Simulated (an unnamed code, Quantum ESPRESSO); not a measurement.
# puckered GeS, 1 layer in an electric field, part 3 of 6

How does puckered GeS, 1 layer respond to a gate-like field without added charge?

Quantum ESPRESSO 7.5; plane-wave DFT, LDA, GBRV ultrasoft pseudopotentials; geometry and cross-check by the unnamed code with PAW datasets.

So far. Step 3 (Self-consistent run: no field): The run needed 11 iterations to bring the estimated error under 1e-09 Ry; the largest force on any atom, held or free, is 0.37 eV/Å. Step 4 (Electrostatic potential): The vacuum is flat to 0.1 meV/Å, so its level is well defined. Inside the slab the curve depends on the local part of the pseudopotentials; only the vacuum level has a meaning of its own.

### 5. Band structure: no field

The density is frozen and the levels are solved along a path.

f0.bands.in

```
&control
  prefix = 'f0.bands'
  outdir = './out'
  pseudo_dir = './pseudo'
  calculation = 'bands'
  tefield = .true.
  dipfield = .true.
/
&system
  ibrav = 0
  nat = 4
  ntyp = 2
  ecutwfc = 40
  ecutrho = 200
  occupations = 'smearing'
  smearing = 'fd'
  degauss = 0.004
  edir = 3
  emaxpos = 0.97
  eopreg = 0.04
  eamp = 0.0
  nbnd = 26
/
&electrons
  conv_thr = 1e-07
  mixing_beta = 0.4
  electron_maxstep = 120
  mixing_mode = 'local-TF'
/
ATOMIC_SPECIES
  Ge  72.6300  ge_lda_v1.4.uspp.F.UPF
  S   32.0600  s_lda_v1.4.uspp.F.UPF
CELL_PARAMETERS angstrom
  4.54359089318401 0.00000000000000 -0.00000000000000
  0.00000000000000 3.63415670882300 0.00000000000000
  -0.00000000000000 0.00000000000000 19.44000000000000
ATOMIC_POSITIONS crystal
  Ge  0.069607640105 0.000000000000 0.433871187628
  S   0.430397805747 0.500000000000 0.445724041331
  S   0.930390427122 0.000000000000 0.554275580914
  Ge  0.569604127026 0.500000000000 0.566129190126
K_POINTS crystal_b
5
  0.0000000000 0.0000000000 0.0000000000 14
  0.5000000000 0.0000000000 0.0000000000 14
  0.5000000000 0.5000000000 0.0000000000 14
  0.0000000000 0.5000000000 0.0000000000 14
  0.0000000000 0.0000000000 0.0000000000 1
```

The run is started by

```sh
$ cp -r out/f0.save out/f0.bands.save
$ cp out/f0.xml out/f0.bands.xml
$ OMP_NUM_THREADS=1 mpirun -n 4 pw.x -nk 4 -in f0.bands.in > f0.bands.out
```

The program printed:

```text
[banner, memory and clock lines left out]
Program PWSCF v.7.5 starts

          URL

     Presently no symmetry can be used with electric field

     Atomic positions and unit cell read from directory:
     ./out/f0.bands.save/

     G-vector sticks info

     bravais-lattice index     =            0
     lattice parameter (alat)  =       8.5861  a.u.
     unit-cell volume          =    2166.1859 (a.u.)^3
     number of atoms/cell      =            4
     number of atomic types    =            2
     number of electrons       =        40.00
     number of Kohn-Sham states=           26
     kinetic-energy cutoff     =      40.0000  Ry
     charge density cutoff     =     200.0000  Ry
     Exchange-correlation=  SLA  PZ   NOGX NOGC
                           (   1   1   0   0   0   0   0)

     celldm(1)=   8.586142  celldm(2)=   0.000000  celldm(3)=   0.000000
     celldm(4)=   0.000000  celldm(5)=   0.000000  celldm(6)=   0.000000

     crystal axes: (cart. coord. in units of alat)
               a(1) = (   1.000000   0.000000  -0.000000 )
               a(2) = (   0.000000   0.799842   0.000000 )
               a(3) = (  -0.000000   0.000000   4.278554 )

     reciprocal axes: (cart. coord. in units 2 pi/alat)
               b(1) = (  1.000000 -0.000000  0.000000 )
               b(2) = ( -0.000000  1.250246 -0.000000 )
               b(3) = (  0.000000 -0.000000  0.233724 )

     PseudoPot. # 1 for Ge read from file:
     ./pseudo/ge_lda_v1.4.uspp.F.UPF
     Pseudo is Ultrasoft + core correction, Zval = 14.0
     Generated by new atomic code, or converted to UPF format
     Using radial grid of  873 points,  6 beta functions with:
                l(1) =   0
                l(2) =   0
                l(3) =   1
                l(4) =   1
                l(5) =   2
                l(6) =   2
     Q(r) pseudized with  8 coefficients,  rinner =    1.400   1.400   1.400
                                                       1.400   1.400

     PseudoPot. # 2 for S  read from file:
     ./pseudo/s_lda_v1.4.uspp.F.UPF
     Pseudo is Ultrasoft + core correction, Zval =  6.0
     Generated by new atomic code, or converted to UPF format
     Using radial grid of  907 points,  6 beta functions with:
                l(1) =   0
                l(2) =   0
                l(3) =   1
                l(4) =   1
                l(5) =   2
                l(6) =   2
     Q(r) pseudized with  8 coefficients,  rinner =    1.300   1.300   1.300
                                                       1.300   1.300

     atomic species   valence    mass     pseudopotential
     Ge               14.00    72.63000     Ge( 1.00)
     S                 6.00    32.06000     S ( 1.00)

     No symmetry found

   Cartesian axes

     site n.     atom                  positions (alat units)
         1        Ge     tau(   1) = (   0.0696076   0.0000000   1.8563414  )
         2        S      tau(   2) = (   0.4303978   0.3999212   1.9070545  )
         3        S      tau(   3) = (   0.9303904   0.0000000   2.3714981  )
         4        Ge     tau(   4) = (   0.5696041   0.3999212   2.4222144  )

     number of k points=    57  Fermi-Dirac smearing, width (Ry)=  0.0040
                       cart. coord. in units 2pi/alat
        k(    1) = (   0.0000000   0.0000000   0.0000000), wk =   0.0350877
        k(    2) = (   0.0357143   0.0000000   0.0000000), wk =   0.0350877
        k(    3) = (   0.0714286   0.0000000   0.0000000), wk =   0.0350877
        k(    4) = (   0.1071429   0.0000000   0.0000000), wk =   0.0350877
        k(    5) = (   0.1428571   0.0000000   0.0000000), wk =   0.0350877
        k(    6) = (   0.1785714   0.0000000   0.0000000), wk =   0.0350877
        k(    7) = (   0.2142857   0.0000000   0.0000000), wk =   0.0350877
        k(    8) = (   0.2500000   0.0000000   0.0000000), wk =   0.0350877
        k(    9) = (   0.2857143   0.0000000   0.0000000), wk =   0.0350877
        k(   10) = (   0.3214286   0.0000000   0.0000000), wk =   0.0350877
        k(   11) = (   0.3571429   0.0000000   0.0000000), wk =   0.0350877
        k(   12) = (   0.3928571   0.0000000   0.0000000), wk =   0.0350877
        k(   13) = (   0.4285714   0.0000000   0.0000000), wk =   0.0350877
        k(   14) = (   0.4642857   0.0000000   0.0000000), wk =   0.0350877
        k(   15) = (   0.5000000   0.0000000   0.0000000), wk =   0.0350877
        k(   16) = (   0.5000000   0.0446517   0.0000000), wk =   0.0350877
        k(   17) = (   0.5000000   0.0893033   0.0000000), wk =   0.0350877
        k(   18) = (   0.5000000   0.1339550   0.0000000), wk =   0.0350877
        k(   19) = (   0.5000000   0.1786066   0.0000000), wk =   0.0350877
        k(   20) = (   0.5000000   0.2232583   0.0000000), wk =   0.0350877
        k(   21) = (   0.5000000   0.2679099   0.0000000), wk =   0.0350877
        k(   22) = (   0.5000000   0.3125616   0.0000000), wk =   0.0350877
        k(   23) = (   0.5000000   0.3572132   0.0000000), wk =   0.0350877
        k(   24) = (   0.5000000   0.4018649   0.0000000), wk =   0.0350877
        k(   25) = (   0.5000000   0.4465165   0.0000000), wk =   0.0350877
        k(   26) = (   0.5000000   0.4911682   0.0000000), wk =   0.0350877
        k(   27) = (   0.5000000   0.5358198   0.0000000), wk =   0.0350877
        k(   28) = (   0.5000000   0.5804715   0.0000000), wk =   0.0350877
        k(   29) = (   0.5000000   0.6251231   0.0000000), wk =   0.0350877
        k(   30) = (   0.4642857   0.6251231   0.0000000), wk =   0.0350877
        k(   31) = (   0.4285714   0.6251231   0.0000000), wk =   0.0350877
        k(   32) = (   0.3928571   0.6251231   0.0000000), wk =   0.0350877
        k(   33) = (   0.3571429   0.6251231   0.0000000), wk =   0.0350877
        k(   34) = (   0.3214286   0.6251231   0.0000000), wk =   0.0350877
        k(   35) = (   0.2857143   0.6251231   0.0000000), wk =   0.0350877
        k(   36) = (   0.2500000   0.6251231   0.0000000), wk =   0.0350877
        k(   37) = (   0.2142857   0.6251231   0.0000000), wk =   0.0350877
        k(   38) = (   0.1785714   0.6251231   0.0000000), wk =   0.0350877
        k(   39) = (   0.1428571   0.6251231   0.0000000), wk =   0.0350877
        k(   40) = (   0.1071429   0.6251231   0.0000000), wk =   0.0350877
        k(   41) = (   0.0714286   0.6251231   0.0000000), wk =   0.0350877
        k(   42) = (   0.0357143   0.6251231   0.0000000), wk =   0.0350877
        k(   43) = (   0.0000000   0.6251231   0.0000000), wk =   0.0350877
        k(   44) = (   0.0000000   0.5804715   0.0000000), wk =   0.0350877
        k(   45) = (   0.0000000   0.5358198   0.0000000), wk =   0.0350877
[...]
k = 0.3929 0.6251 0.0000 (  9258 PWs)   bands (ev):

   -26.3671 -26.3670 -26.3500 -26.3498 -26.3250 -26.3249 -26.3200 -26.3199
   -26.2994 -26.2992 -14.3602 -14.3601  -9.8819  -9.8818  -6.2554  -6.2554
    -5.5580  -5.5579  -3.2344  -3.2343   1.1382   1.1382   2.0045   2.0045
     3.6887   3.6888

          k = 0.3571 0.6251 0.0000 (  9264 PWs)   bands (ev):

   -26.3671 -26.3669 -26.3500 -26.3498 -26.3250 -26.3249 -26.3200 -26.3199
   -26.2994 -26.2992 -14.3736 -14.3734  -9.8926  -9.8925  -6.2266  -6.2266
    -5.4356  -5.4356  -3.2305  -3.2304   1.0107   1.0107   1.8995   1.8995
     3.4964   3.4964

          k = 0.3214 0.6251 0.0000 (  9288 PWs)   bands (ev):

   -26.3670 -26.3668 -26.3500 -26.3498 -26.3250 -26.3249 -26.3201 -26.3200
   -26.2994 -26.2992 -14.3893 -14.3892  -9.9060  -9.9058  -6.1781  -6.1781
    -5.2985  -5.2985  -3.2234  -3.2233   0.8212   0.8212   1.8307   1.8307
     3.2324   3.2325

          k = 0.2857 0.6251 0.0000 (  9292 PWs)   bands (ev):

   -26.3669 -26.3667 -26.3499 -26.3498 -26.3250 -26.3249 -26.3202 -26.3201
   -26.2994 -26.2992 -14.4067 -14.4066  -9.9215  -9.9213  -6.1097  -6.1096
    -5.1538  -5.1538  -3.2123  -3.2122   0.5885   0.5886   1.7946   1.7946
     2.9166   2.9166

          k = 0.2500 0.6251 0.0000 (  9300 PWs)   bands (ev):

   -26.3668 -26.3666 -26.3499 -26.3497 -26.3250 -26.3249 -26.3203 -26.3202
   -26.2994 -26.2992 -14.4248 -14.4247  -9.9384  -9.9382  -6.0233  -6.0232
    -5.0077  -5.0076  -3.1977  -3.1976   0.3409   0.3409   1.7779   1.7779
     2.5705   2.5706

          k = 0.2143 0.6251 0.0000 (  9310 PWs)   bands (ev):

   -26.3666 -26.3665 -26.3499 -26.3497 -26.3250 -26.3249 -26.3204 -26.3203
   -26.2994 -26.2992 -14.4426 -14.4425  -9.9558  -9.9556  -5.9232  -5.9231
    -4.8654  -4.8653  -3.1820  -3.1819   0.1037   0.1037   1.7694   1.7695
     2.2124   2.2125

          k = 0.1786 0.6251 0.0000 (  9290 PWs)   bands (ev):

   -26.3665 -26.3664 -26.3498 -26.3497 -26.3251 -26.3249 -26.3205 -26.3204
   -26.2994 -26.2992 -14.4594 -14.4592  -9.9727  -9.9725  -5.8156  -5.8155
    -4.7311  -4.7310  -3.1701  -3.1700  -0.1014  -0.1013   1.7556   1.7557
     1.8646   1.8647

          k = 0.1429 0.6251 0.0000 (  9290 PWs)   bands (ev):

   -26.3664 -26.3663 -26.3498 -26.3496 -26.3251 -26.3249 -26.3206 -26.3205
   -26.2994 -26.2992 -14.4742 -14.4741  -9.9881  -9.9879  -5.7084  -5.7082
    -4.6077  -4.6077  -3.1685  -3.1684  -0.2564  -0.2563   1.5043   1.5044
     1.7698   1.7699

          k = 0.1071 0.6251 0.0000 (  9266 PWs)   bands (ev):

   -26.3664 -26.3662 -26.3498 -26.3496 -26.3251 -26.3249 -26.3207 -26.3205
   -26.2994 -26.2992 -14.4865 -14.4863 -10.0011 -10.0010  -5.6108  -5.6107
    -4.4981  -4.4980  -3.1822  -3.1821  -0.3499  -0.3499   1.1931   1.1932
     1.7642   1.7643

          k = 0.0714 0.6251 0.0000 (  9278 PWs)   bands (ev):

   -26.3663 -26.3661 -26.3498 -26.3496 -26.3251 -26.3249 -26.3208 -26.3206
   -26.2994 -26.2992 -14.4957 -14.4955 -10.0110 -10.0109  -5.5325  -5.5324
    -4.4070  -4.4070  -3.2091  -3.2090  -0.3835  -0.3834   0.9287   0.9287
     1.7607   1.7608

          k = 0.0357 0.6251 0.0000 (  9290 PWs)   bands (ev):

   -26.3663 -26.3661 -26.3497 -26.3496 -26.3251 -26.3249 -26.3208 -26.3206
   -26.2994 -26.2992 -14.5013 -14.5012 -10.0172 -10.0170  -5.4818  -5.4816
    -4.3440  -4.3439  -3.2371  -3.2370  -0.3774  -0.3773   0.7420   0.7421
     1.7585   1.7586

          k = 0.0000 0.6251 0.0000 (  9290 PWs)   bands (ev):

   -26.3663 -26.3661 -26.3497 -26.3496 -26.3251 -26.3249 -26.3208 -26.3206
   -26.2994 -26.2992 -14.5032 -14.5031 -10.0193 -10.0191  -5.4642  -5.4641
    -4.3209  -4.3209  -3.2493  -3.2491  -0.3681  -0.3680   0.6725   0.6726
     1.7577   1.7578

          k = 0.0000 0.5805 0.0000 (  9304 PWs)   bands (ev):

   -26.3662 -26.3660 -26.3501 -26.3495 -26.3254 -26.3246 -26.3209 -26.3205
   -26.2997 -26.2991 -14.6534 -14.3713 -10.1729  -9.8231  -5.5285  -5.4343
    -4.3638  -4.2955  -3.2627  -3.2036  -0.4623  -0.2361   0.5409   0.8788
     1.5076   2.0138

          k = 0.0000 0.5358 0.0000 (  9298 PWs)   bands (ev):

   -26.3659 -26.3657 -26.3508 -26.3496 -26.3258 -26.3243 -26.3208 -26.3201
   -26.3001 -26.2990 -14.8150 -14.2646 -10.2792  -9.5911  -5.6097  -5.4496
    -4.4339  -4.2764  -3.2527  -3.1236  -0.5239  -0.0653   0.5018   1.1280
     1.2851   2.2654

          k = 0.0000 0.4912 0.0000 (  9290 PWs)   bands (ev):

   -26.3656 -26.3653 -26.3517 -26.3500 -26.3263 -26.3240 -26.3207 -26.3197
   -26.3007 -26.2990 -14.9813 -14.1879 -10.3363  -9.3309  -5.6901  -5.5082
    -4.5312  -4.2604  -3.2291  -3.0158  -0.5511   0.1329   0.5603   1.0471
     1.4611   2.5007

          k = 0.0000 0.4465 0.0000 (  9282 PWs)   bands (ev):

   -26.3651 -26.3647 -26.3527 -26.3506 -26.3267 -26.3237 -26.3205 -26.3191
   -26.3013 -26.2990 -15.1466 -14.1431 -10.3465  -9.0502  -5.7553  -5.5986
    -4.6477  -4.2497  -3.2030  -2.8918  -0.5309   0.3140   0.7047   0.9087
     1.7905   2.7034

          k = 0.0000 0.4019 0.0000 (  9276 PWs)   bands (ev):

   -26.3646 -26.3639 -26.3538 -26.3515 -26.3272 -26.3235 -26.3202 -26.3184
   -26.3020 -26.2992 -15.3063 -14.1282 -10.3168  -8.7579  -5.7943  -5.7070
    -4.7735  -4.2437  -3.1866  -2.7635  -0.4476   0.3571   0.9129   0.9489
     2.1361   2.8519

          k = 0.0000 0.3572 0.0000 (  9248 PWs)   bands (ev):

   -26.3642 -26.3631 -26.3548 -26.3526 -26.3276 -26.3233 -26.3198 -26.3177
   -26.3027 -26.2994 -15.4566 -14.1383 -10.2580  -8.4631  -5.8220  -5.7995
    -4.8992  -4.2363  -3.1889  -2.6403  -0.2928   0.2538   1.1587   1.1634
     2.4756   2.9233

          k = 0.0000 0.3126 0.0000 (  9254 PWs)   bands (ev):

   -26.3640 -26.3623 -26.3557 -26.3538 -26.3281 -26.3231 -26.3194 -26.3169
   -26.3034 -26.2996 -15.5946 -14.1663 -10.1826  -8.1762  -5.9353  -5.7679
    -5.0165  -4.2179  -3.2121  -2.5288  -0.0702   0.1163   1.4125   1.4129
     2.7726   2.9130

          k = 0.0000 0.2679 0.0000 (  9252 PWs)   bands (ev):

   -26.3641 -26.3614 -26.3562 -26.3551 -26.3285 -26.3229 -26.3190 -26.3162
   -26.3040 -26.2998 -15.7180 -14.2051 -10.1026  -7.9082  -6.0410  -5.7026
    -5.1163  -4.1795  -3.2520  -2.4332  -0.0158   0.2063   1.6009   1.6394
     2.8466   2.9751

          k = 0.0000 0.2233 0.0000 (  9262 PWs)   bands (ev):

   -26.3645 -26.3606 -26.3564 -26.3562 -26.3289 -26.3228 -26.3186 -26.3155
   -26.3046 -26.3000 -15.8249 -14.2481 -10.0273  -7.6696  -6.1351  -5.6194
    -5.1836  -4.1151  -3.3022  -2.3551  -0.1321   0.5150   1.6235   1.8012
     2.7556   3.1038

          k = 0.0000 0.1786 0.0000 (  9228 PWs)   bands (ev):

   -26.3652 -26.3599 -26.3574 -26.3562 -26.3293 -26.3227 -26.3182 -26.3148
   -26.3051 -26.3002 -15.9141 -14.2899  -9.9630  -7.4696  -6.2149  -5.5561
    -5.1888  -4.0242  -3.3565  -2.2946  -0.2289   0.8241   1.4442   1.8777
     2.6588   3.2652

          k = 0.0000 0.1340 0.0000 (  9220 PWs)   bands (ev):

   -26.3659 -26.3594 -26.3583 -26.3559 -26.3296 -26.3226 -26.3179 -26.3143
   -26.3055 -26.3004 -15.9844 -14.3263  -9.9127  -7.3139  -6.2784  -5.5448
    -5.1152  -3.9136  -3.4111  -2.2507  -0.3049   1.0795   1.1632   1.9050
     2.5689   3.1974

          k = 0.0000 0.0893 0.0000 (  9231 PWs)   bands (ev):

   -26.3665 -26.3594 -26.3586 -26.3556 -26.3298 -26.3226 -26.3177 -26.3139
   -26.3058 -26.3005 -16.0351 -14.3543  -9.8774  -7.2042  -6.3243  -5.5619
    -5.0089  -3.7966  -3.4656  -2.2215  -0.3595   0.8937   1.2078   1.9741
     2.4957   3.1303

          k = 0.0000 0.0447 0.0000 (  9231 PWs)   bands (ev):

   -26.3668 -26.3597 -26.3584 -26.3555 -26.3299 -26.3225 -26.3175 -26.3136
   -26.3059 -26.3006 -16.0657 -14.3719  -9.8566  -7.1398  -6.3521  -5.5791
    -4.9233  -3.6893  -3.5234  -2.2051  -0.3925   0.7060   1.2186   2.0952
     2.4421   3.0897

          k = 0.0000 0.0000 0.0000 (  9225 PWs)   bands (ev):

   -26.3670 -26.3598 -26.3584 -26.3554 -26.3300 -26.3225 -26.3175 -26.3135
   -26.3060 -26.3006 -16.0760 -14.3779  -9.8498  -7.1185  -6.3614  -5.5857
    -4.8911  -3.6177  -3.5760  -2.1999  -0.4035   0.6391   1.2081   2.1590
     2.4178   3.0762

     XML data file, pseudopotentials, collected wavefunctions

[key lines of the parts left out:]
Dipole field          0.0000 Ry au,
```

This step gave:

```
conduction bottom, on the run's zero : -0.5511 eV
gap by band count                    : 1.649 eV
```

Band numbers count within the set of bands kept for display. Electronic bands along the path, in eV, zero at the highest filled level of the SCF mesh; v1 is the highest filled band, c1 the lowest empty one:

| point | v4 | v3 | v2 | v1 | c1 | c2 | c3 | c4 |
| --- | --- | --- | --- | --- | --- | --- | --- | --- |
| Γ | -2.69 | -1.42 | -1.38 | 0.00 | 1.80 | 2.84 | 3.41 | 4.36 |
| halfway | -2.45 | -1.47 | -0.72 | -0.47 | 2.42 | 2.43 | 3.01 | 3.91 |
| X | -1.88 | -1.88 | -0.44 | -0.44 | 2.29 | 2.29 | 3.74 | 3.74 |
| halfway | -2.35 | -2.35 | -0.82 | -0.82 | 3.23 | 3.23 | 4.10 | 4.10 |
| S | -3.55 | -3.55 | -1.04 | -1.04 | 3.45 | 3.45 | 4.45 | 4.45 |
| halfway | -2.81 | -2.81 | -1.00 | -1.00 | 2.54 | 2.54 | 3.98 | 3.98 |
| Y | -2.12 | -2.12 | -1.05 | -1.05 | 1.83 | 1.83 | 2.87 | 2.87 |
| halfway | -2.82 | -2.02 | -1.01 | -0.33 | 2.13 | 2.32 | 3.61 | 3.61 |
| Γ | -2.69 | -1.42 | -1.38 | 0.00 | 1.80 | 2.84 | 3.41 | 4.36 |

Along this path the valence top lies at Γ and the conduction bottom near Y.

### 6. Self-consistent run: field 0.1 V/Å

eamp is the field in Hartree atomic units (1 a.u. = 51.42 V/Å). With dipfield on, it is the field in the vacuum beside an isolated sheet. The run starts from the density of the one before.

f1.in

```
&control
  prefix = 'f1'
  outdir = './out'
  pseudo_dir = './pseudo'
  calculation = 'scf'
  tprnfor = .true.
  tefield = .true.
  dipfield = .true.
/
&system
  ibrav = 0
  nat = 4
  ntyp = 2
  ecutwfc = 40
  ecutrho = 200
  occupations = 'smearing'
  smearing = 'fd'
  degauss = 0.004
  edir = 3
  emaxpos = 0.97
  eopreg = 0.04
  eamp = 0.00194469
/
&electrons
  conv_thr = 1e-09
  mixing_beta = 0.4
  electron_maxstep = 120
  mixing_mode = 'plain'
  startingpot = 'file'
/
ATOMIC_SPECIES
  Ge  72.6300  ge_lda_v1.4.uspp.F.UPF
  S   32.0600  s_lda_v1.4.uspp.F.UPF
CELL_PARAMETERS angstrom
  4.54359089318401 0.00000000000000 -0.00000000000000
  0.00000000000000 3.63415670882300 0.00000000000000
  -0.00000000000000 0.00000000000000 19.44000000000000
ATOMIC_POSITIONS crystal
  Ge  0.069607640105 0.000000000000 0.433871187628
  S   0.430397805747 0.500000000000 0.445724041331
  S   0.930390427122 0.000000000000 0.554275580914
  Ge  0.569604127026 0.500000000000 0.566129190126
K_POINTS automatic
  8 8 1 0 0 0
```

The run is started by

```sh
$ cp -r out/f0.save out/f1.save
$ OMP_NUM_THREADS=1 mpirun -n 4 pw.x -nk 4 -in f1.in > f1.out
```

The program printed:

```text
[banner, memory and clock lines left out]
Program PWSCF v.7.5 starts
[...]
number of electrons       =        40.00
     number of Kohn-Sham states=           24
     kinetic-energy cutoff     =      40.0000  Ry
     charge density cutoff     =     200.0000  Ry
[...]
number of k points=    34  Fermi-Dirac smearing, width (Ry)=  0.0040
[...]
Dense  grid:   103581 G-vectors     FFT dimensions: (  40,  32, 180)
[...]
The initial density is read from file :
[...]
negative rho (up, down):  8.081E-05 0.000E+00
[...]
Starting wfcs are   26 randomized atomic wfcs
[...]
negative rho (up, down):  8.058E-05 0.000E+00
[...]
estimated scf accuracy    <       0.00749017 Ry
[...]
negative rho (up, down):  8.057E-05 0.000E+00
[...]
estimated scf accuracy    <       0.03152105 Ry
[...]
negative rho (up, down):  8.057E-05 0.000E+00
[...]
estimated scf accuracy    <       0.00008027 Ry
[...]
negative rho (up, down):  8.062E-05 0.000E+00
[...]
estimated scf accuracy    <       0.00002807 Ry
[...]
negative rho (up, down):  8.068E-05 0.000E+00
[...]
estimated scf accuracy    <       0.00000356 Ry
[...]
negative rho (up, down):  8.071E-05 0.000E+00
[...]
estimated scf accuracy    <       0.00000011 Ry
[...]
negative rho (up, down):  8.073E-05 0.000E+00
[...]
estimated scf accuracy    <       0.00000001 Ry
[...]
negative rho (up, down):  8.074E-05 0.000E+00
[...]
estimated scf accuracy    <          1.1E-09 Ry
[...]
negative rho (up, down):  8.074E-05 0.000E+00
[...]
estimated scf accuracy    <          1.2E-09 Ry
[...]
negative rho (up, down):  8.074E-05 0.000E+00
[...]
Computed dipole along edir(3) :
        Dipole                0.0832 Ry au,          0.2116 Debye
        Dipole field          0.0005 Ry au,
        E field amplitude [Ha a.u.]:  1.9447E-03
        Potential amp.        0.1031 Ry
        Total length         35.2668 bohr
[...]
the Fermi energy is    -1.3591 ev
!    total energy              =    -474.39311839 Ry
     estimated scf accuracy    <          1.1E-10 Ry
     smearing contrib. (-TS)   =      -0.00000000 Ry
     internal energy E=F+TS    =    -474.39311839 Ry
[...]
one-electron contribution =   -1520.20485681 Ry
     hartree contribution      =     778.11713004 Ry
     xc contribution           =    -131.05271156 Ry
     ewald contribution        =     398.74760347 Ry
     electric field correction =      -0.00028353 Ry
     convergence has been achieved in  10 iterations
     negative rho (up, down):  8.074E-05 0.000E+00
[...]
Total force =     0.025287     Total SCF correction =     0.000059
[...]
```

This step gave:

| Quantity | Value |
| --- | --- |
| free energy | -6454.4472 eV |
| Fermi energy | -1.359 eV |
| dipole along the normal | 0.04405 e·Å |
| valence top, on the run's zero | -2.186 eV |
| conduction bottom, on the run's zero | -0.5341 eV |
| gap by band count | 1.652 eV |

The dipole goes from 0.0000 to 0.0441 e Å, 0.4403 e Å per V/Å.

(Continued in part 4 of 6.)

[Logs are printed without paths, hosts, clocks, repeated set-up lines and the standing remarks that a program may print on its own settings, such as how far it seeks lower states.]

[Hosts, paths, dates, database ids (printed as entryN), source tags and the programs' standing remarks are cut or masked in the printed files.]

[Maps of the electrostatic potential energy from the unnamed code leave out the sawtooth potential of an applied field or a dipole correction, so their vacuum need not be flat; planar profiles and work functions include it.]
